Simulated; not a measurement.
# Honeycomb BP monolayer in a perpendicular field, part 2 of 3

What dipole does a perpendicular field induce in the honeycomb BP monolayer, and does the gap follow? A positive field points along +c.

Plane-wave DFT, PBE-D3(BJ), built-in PAW (set soft_1); PAW set soft_1.

So far. Step 2 (Relaxation): The lattice constant a goes from 3.210 to 3.206 Å.

### 3. Single point, field 0

A sawtooth potential applies the field, turning back in the middle of the vacuum. With the dipole correction the typed value is the field outside the slab. The induced dipole is small, so the SCF threshold is tight.

The cell differs from the one that the last finished run ended in (c 31.000 → 18.000 Å).

Contents of input.yaml:

```yaml
crystal:
  lattice:
    - [3.2056610586, 0.0, 0.0]
    - [-1.6028305293, 2.7761839127, 0.0]
    - [0.0, 0.0, 18.0]
  atoms:
    - { symbol: P, position: [0.6666666667, 0.3333333333, 0.5] }
    - { symbol: B, position: [0.3333333333, 0.6666666667, 0.5] }
kpoints:
  mp_grid: { grid: [18, 18, 1] }
  band_path:
    path: [[0, 0, 0], [0.5, 0, 0], [0.33333333, 0.33333333, 0], [0, 0, 0]]
    npoints: 16
hamiltonian:
  xc: pbe
  dispersion: d3bj
  pseudopotentials: { kind: paw, paw: { folder: soft_1 } }
scf:
  occupations: { method: fermi_dirac, width: 0.02585 }
  convergence: { dr2_threshold: 1.0e-10 }
efield:
  axis: 3
  dipole_correction: true
  ramp_position: 0.97
  ramp_width: 0.06
  amplitude: 0
output:
  dos: { projected: true, e_range: [-6, 5] }
  write_potential: true
  write_density: true
  volumetric_format: npy
  elf: true
```

The run is started by

```
$ dft run input.yaml --threads 2 --pin off --max-ram 3072MiB --backend cpu --events-out ev --progress --plain --runs-dir out
```

Numbers of over 12 decimals in the logs are rounded to 6 here.

The program printed:

```text
[...]
Crystal: 2 atoms, lattice volume = 160.191 Å³
Basis set: ecut = 420 eV, 3169 PW (Γ)
Bands: 8, of which v1, the nominal top of the filled ones, is band 4 counted from 1 (3 counted from 0)
Symmetry: 6 space group operations
k-points: 37 of 324 (time reversal used)
[...]
SCF iter   1: F=—  HF=-912.779100 eV  |F-HF|=—  |Δ(HF+E_count)|=         —  Δρ=3.55e-2  dr2=2.45e0  ethr=3.10e-3  p=0.000 e·Å  D=3.72e-15 V/Å  ΔV_dip=-0.00 eV  dr2_dipole=1.15e-8  V_vac-E_F(+/−)=6.71/6.71 eV  ⟨swp⟩=9.0  Hψ=3377  notcnv=0
efield: sawtooth ramp at fractional position 0.9700 (set: `efield.ramp_position`, or a place that a band, a saddle search or an elastic batch's reference lends), width 0.0600; the density the first Hamiltonian is built on has a dipole p = 0.000 e·Å; the dipole correction subtracts the counter field D = 3.72e-15 V/Å, which shifts the + side's vacuum level by -0.00 eV against the − side's; the planar-averaged density in the ramp window peaks in size at 1.2e-7 e/Å³
[...]
SCF iter   2: F=—  HF=-912.260599 eV  |F-HF|=—  |Δ(HF+E_count)|=   5.19e-1  Δρ=2.08e-2  dr2=9.93e-1  ethr=3.10e-3  p=0.000 e·Å  D=8.97e-5 V/Å  ΔV_dip=-0.00 eV  dr2_dipole=1.10e-7  V_vac-E_F(+/−)=4.04/4.04 eV  ⟨swp⟩=4.5  Hψ=1188  notcnv=0
[...]
SCF iter  10: F=-911.942509 eV  HF=-911.942509 eV  |F-HF|=7.84e-12  |Δ(HF+E_count)|=  4.70e-10  Δρ=5.44e-8  dr2=3.12e-12  ethr=1.25e-12  p=0.000 e·Å  D=3.61e-9 V/Å  ΔV_dip=-0.00 eV  dr2_dipole=1.64e-14  V_vac-E_F(+/−)=4.67/4.67 eV  ⟨swp⟩=4.5  Hψ=1298  notcnv=0
SCF 1 converged in 10 iterations: F = -911.942509 eV  dr2 = 3.12e-12
[...]
NSCF: frozen V_eff on 49 k-points
efield: sawtooth ramp at fractional position 0.9700 (kept from the solve that this one continues, or follows in the run), width 0.0600; the density the first Hamiltonian is built on has a dipole p = 0.000 e·Å; the dipole correction subtracts the counter field D = 3.61e-9 V/Å, which shifts the + side's vacuum level by -0.00 eV against the − side's; the planar-averaged density in the ramp window peaks in size at 4.3e-9 e/Å³
WARN: The output density's exchange-correlation potential varies sharply where the density is thin. Do not read a vacuum level from v_tot or v_xc, or from such a field of the output density. On a cell that repeats whose density bears no net charge and no dipole along the vacuum's axis use v_es (v_loc + v_h of the components); under efield.dipole_correction with no amplitude use v_es + v_field, which holds any externa [...]
SCF converged after 10 iterations
Free energy (F): -911.942509 eV
[...]
Internal energy: -911.942509 eV  (E = F + TS)
E sigma→0 (E₀):  -911.942509 eV
Fermi energy:    -2.610503 eV
Dipole field:    D = 0.000000 V/Å  (p = 0.000000 e·Å, saw-weighted, corrected)
Work function:   Φ+ = 4.6656 eV   Φ− = 4.6656 eV
Levels:          The Fermi level and band energies are counted from a zero that moves with the ramp; work functions are not
[...]
--- Band table (eV; the first three rows and the last of 37) ---
[...]
```

Wall time 3.2 s (2 threads of Intel Xeon 6975P-C (Granite Rapids), shared host); peak memory 0.48 GiB.

This step gave:

- dipole along the normal: 1.74e-7 e·Å
- gap along the path: 0.8882 eV
- smallest direct gap along the path: 0.8882 eV
- ionisation energy, upper face: 5.110 eV
- electron affinity, upper face: 4.222 eV
- gap, the smaller of path and mesh: 0.8882 eV

Running mean over a fixed 2.7 Å (it still follows the layers) of the planar mean; the ramp of the sawtooth is left out. The electron's electrostatic potential energy less the Fermi level by z:

```
z (Å)  electron's electrostatic potential energy less the Fermi level (eV)
 2.88                                                                 4.67
 3.17                                                                 4.67
 3.60                                                                 4.67
 3.89                                                                 4.67
 4.18                                                                 4.67
 4.46                                                                 4.67
 4.90                                                                 4.66
 5.18                                                                 4.66
 5.47                                                                 4.65
 5.90                                                                 4.62
 6.19                                                                 4.55
 6.48                                                                 4.39
 6.91                                                                 3.66
 7.20                                                                 2.38
 7.49                                                                0.316
 7.78                                                                -2.04
 8.21                                                                -4.85
 8.50                                                                -5.71
 8.78                                                                -6.04
 9.22                                                                -6.04
 9.50                                                                -5.71
 9.79                                                                -4.85
10.22                                                                -2.04
10.51                                                                0.316
10.80                                                                 2.38
11.09                                                                 3.66
11.52                                                                 4.39
11.81                                                                 4.55
12.10                                                                 4.62
12.53                                                                 4.65
12.82                                                                 4.66
13.10                                                                 4.66
13.54                                                                 4.67
13.82                                                                 4.67
14.11                                                                 4.67
14.40                                                                 4.67
14.83                                                                 4.67
15.12                                                                 4.67
```

The density of states has structure finer than the step of the table below, so its rows give means over 0.25 eV, whole bins alone (the curve runs from -6 to 2.44 eV). Peaks (eV: height): -4.240: 2.17, -3.900: 1.80, -3.350: 1.13, -1.530: 2.10, 1.030: 1.56, 1.090: 1.54.

Density of states against energy, zero at the Fermi level of the run, which the smearing sets inside the gap; means over each step:

```
energy (eV)  density of states (states/eV a cell)
      -5.75                                 0.569
      -5.50                                 0.597
      -5.25                                 0.628
      -5.00                                 0.651
      -4.75                                 0.719
      -4.50                                  1.25
      -4.25                                  1.56
      -4.00                                  1.19
      -3.75                                  1.37
      -3.50                                 0.955
      -3.25                                  1.06
      -3.00                                 0.948
      -2.75                                 0.908
      -2.50                                 0.872
      -2.25                                 0.847
      -2.00                                 0.589
      -1.75                                 0.686
      -1.50                                 0.936
      -1.25                                 0.508
      -1.00                                 0.336
      -0.75                                 0.253
      -0.50                                0.0690
      -0.25                                     0
       0.00                                     0
       0.25                                     0
       0.50                                0.0795
       0.75                                 0.307
       1.00                                 0.865
       1.25                                 0.733
       1.50                                 0.540
       1.75                                 0.450
       2.00                                 0.400
       2.25                                 0.381
```

The projected DOS per atom has structure finer than the step of the table below, so its rows give means over 0.25 eV, whole bins alone (the curve runs from -5.96 to 2.41 eV). Peaks (eV: height): -4.250: 0.933, -3.890: 0.816, -3.350: 0.544, -1.550: 0.583, 1.060: 0.640.

Layers: BP from below. Projected DOS per atom against energy from the Fermi level; means over each step:

```
energy from the Fermi level (eV)  projected DOS per atom (states/eV)
                           -5.75                               0.282
                           -5.50                               0.295
                           -5.25                               0.310
                           -5.00                               0.322
                           -4.75                               0.369
                           -4.50                               0.601
                           -4.25                               0.754
                           -4.00                               0.586
                           -3.75                               0.676
                           -3.50                               0.483
                           -3.25                               0.514
                           -3.00                               0.469
                           -2.75                               0.448
                           -2.50                               0.433
                           -2.25                               0.411
                           -2.00                               0.302
                           -1.75                               0.346
                           -1.50                               0.430
                           -1.25                               0.256
                           -1.00                               0.168
                           -0.75                               0.123
                           -0.50                              0.0377
                           -0.25                                   0
                            0.00                                   0
                            0.25                              2.2e-4
                            0.50                              0.0418
                            0.75                               0.146
                            1.00                               0.385
                            1.25                               0.352
                            1.50                               0.251
                            1.75                               0.209
                            2.00                               0.185
                            2.25                               0.178
```

The electronic bands at the labelled points (eV, zero at the Fermi level of the run, which the smearing sets inside the gap):

```
  point  band 2  band 3  band 4  band 5  band 6  band 7  band 8
      Γ   -4.61   -2.10   -2.10    3.30    4.22    4.22    4.46
halfway   -5.42   -3.60   -3.30    3.11    4.51    4.69    5.66
      M   -8.79   -4.10   -1.51    1.02    2.41    7.40    8.34
halfway   -8.59   -5.46   -1.17    0.94    4.41    7.10    7.61
      K   -8.37   -6.74   -0.44    0.44    5.93    6.86    8.02
halfway   -5.74   -4.25   -3.26    4.12    4.40    4.95    6.02
      Γ   -4.61   -2.10   -2.10    3.30    4.22    4.22    4.46
```

The electronic bands as a text plot (rows in eV, shown from -8.4 to 4.5 only):

```
    4.2 |++++   +++ +             ++                +++++++++++++
    3.7 |   +++++    +                             +     ++++++
    3.1 |+++     ++++ ++        ++               ++            ++
    2.6 |            +++++++++++                +
    2.0 |                +                     +
    1.5 |                 ++                 ++
    1.0 |                   +++++++++++     +
    0.4 |                              +++++
   -0.1 |
   -0.6 |                            *******
   -1.2 |                       *****       ***
   -1.7 |                 ******               *
   -2.3 |******         **                      *           *****
   -2.8 |   *  **    ***                         ***     ****
   -3.3 |    **  ****                               ***** **
   -3.9 |      ****  **********                       ****
   -4.4 |********              **                  *** ** *******
   -4.9 |        **              **              **   *
   -5.5 |          *               **           *   **
   -6.0 |           *                *       ***   *
   -6.6 |            *                *******    **
   -7.1 |             **                        *
   -7.6 |               *                      *
   -8.2 |                ***          *********
         Γ                   M           K                      Γ
```

Valence density in the ca plane at fractional y = 0.333, with atoms of P within 0.2 Å of it. It is the smooth field of the valence electrons, not physical close to the nuclei.

Ten even steps from '0' (0.00 e/Å³) to '9' (0.73 e/Å³), each cell a mean:
```
00000000000000000002599731000000000000000000
00000000000000000003776851000000000000000000
00000000000000000013742751000000000000000000
00000000000000000003787851000000000000000000
00000000000000000002589731000000000000000000
00000000000000000001356420000000000000000000
00000000000000000001245310000000000000000000
00000000000000000001356420000000000000000000
```
Columns run along c (18.0 Å), rows up along a (3.2 Å). Atoms in or near the plane, at fractional coordinates: P at (0.50, 0.67).

Electrostatic potential energy in the ca plane at fractional y = 0.333, with atoms of P within 0.2 Å of it. With pseudopotentials it is smooth inside the atoms' cores, unlike the true potential.

Ten even steps from '0' (-29 eV) to '9' (2 eV), each cell a mean:
```
99999999999999999998622489999999999999999999
99999999999999999998200069999999999999999999
99999999999999999997100048999999999999999999
99999999999999999998300069999999999999999999
99999999999999999999733589999999999999999999
99999999999999999999877899999999999999999999
99999999999999999999877899999999999999999999
99999999999999999999877899999999999999999999
```
Columns run along c (18.0 Å; values clipped at the 3rd and 97th percentile), rows up along a (3.2 Å). Atoms in or near the plane, at fractional coordinates: P at (0.50, 0.67).

ELF in the ca plane at fractional y = 0.333, with atoms of P within 0.2 Å of it. It is the smooth field of the valence electrons, not physical close to the nuclei.

Ten even steps from '0' (0.00) to '9' (0.81), each cell a mean:
```
00000000000000000258999996310000000000000000
00000000000000001479942798520000000000000000
00000000000000001589810599631000000000000000
00000000000000001479954898520000000000000000
00000000000000000247999986310000000000000000
00000000000000000024788753100000000000000000
00000000000000000013566542000000000000000000
00000000000000000025789863100000000000000000
```
Columns run along c (18.0 Å), rows up along a (3.2 Å). Atoms in or near the plane, at fractional coordinates: P at (0.50, 0.67).

The gap is 0.89 eV, with the valence edge 5.11 eV and the conduction edge 4.22 eV under the upper vacuum level.

### 4. Single point, field 0.1 V/Å

Edit input.yaml of step 3 so:

```diff
@@ -23,7 +23,6 @@
   dipole_correction: true
-  ramp_position: 0.97
-  ramp_width: 0.06
-  amplitude: 0
+  ramp_position: 0.9167
+  ramp_width: 0.1667
+  amplitude: 0.1
 output:
-  dos: { projected: true, e_range: [-6, 5] }
   write_potential: true
@@ -31,2 +30 @@
   volumetric_format: npy
-  elf: true
```

The program printed:

```text
[...]
Crystal: 2 atoms, lattice volume = 160.191 Å³
Basis set: ecut = 420 eV, 3169 PW (Γ)
Bands: 8, of which v1, the nominal top of the filled ones, is band 4 counted from 1 (3 counted from 0)
Symmetry: 6 space group operations
k-points: 37 of 324 (time reversal used)
[...]
SCF converged after 10 iterations
Free energy (F): -911.943166 eV
[...]
Internal energy: -911.943166 eV  (E = F + TS)
E sigma→0 (E₀):  -911.943166 eV
Fermi energy:    -2.611021 eV
Dipole field:    D = 0.014826 V/Å  (p = 0.013125 e·Å, saw-weighted, corrected)
Work function:   not extracted (applied field tilts the vacuum); planar V_es + V_field profile in the machine report
[...]
--- Band table (eV; the first three rows and the last of 37) ---
[...]
```

It took 3.4 s on 2 threads; peak memory 0.44 GiB; 6.6 s of CPU time.

The dipole is 0.0131 e·Å, and the gap 0.888 eV.

(Continued in part 3 of 3.)

[Logs are printed without paths, hosts, clocks, repeated set-up lines and the standing remarks that a program may print on its own settings, such as how far it seeks lower states.]

[Hosts, paths, dates, database ids (printed as entryN), source tags and the programs' standing remarks are cut or masked in the printed files.]

[Maps of the electrostatic potential energy from the program leave out the sawtooth potential of an applied field or a dipole correction, so their vacuum need not be flat; planar profiles and work functions include it.]

[The density of states shown here was stored with 400 of the rows of the run's finer table, so its peaks can read low, often by over a quarter, or be missed, and its means over a window can be off by a tenth or more.]
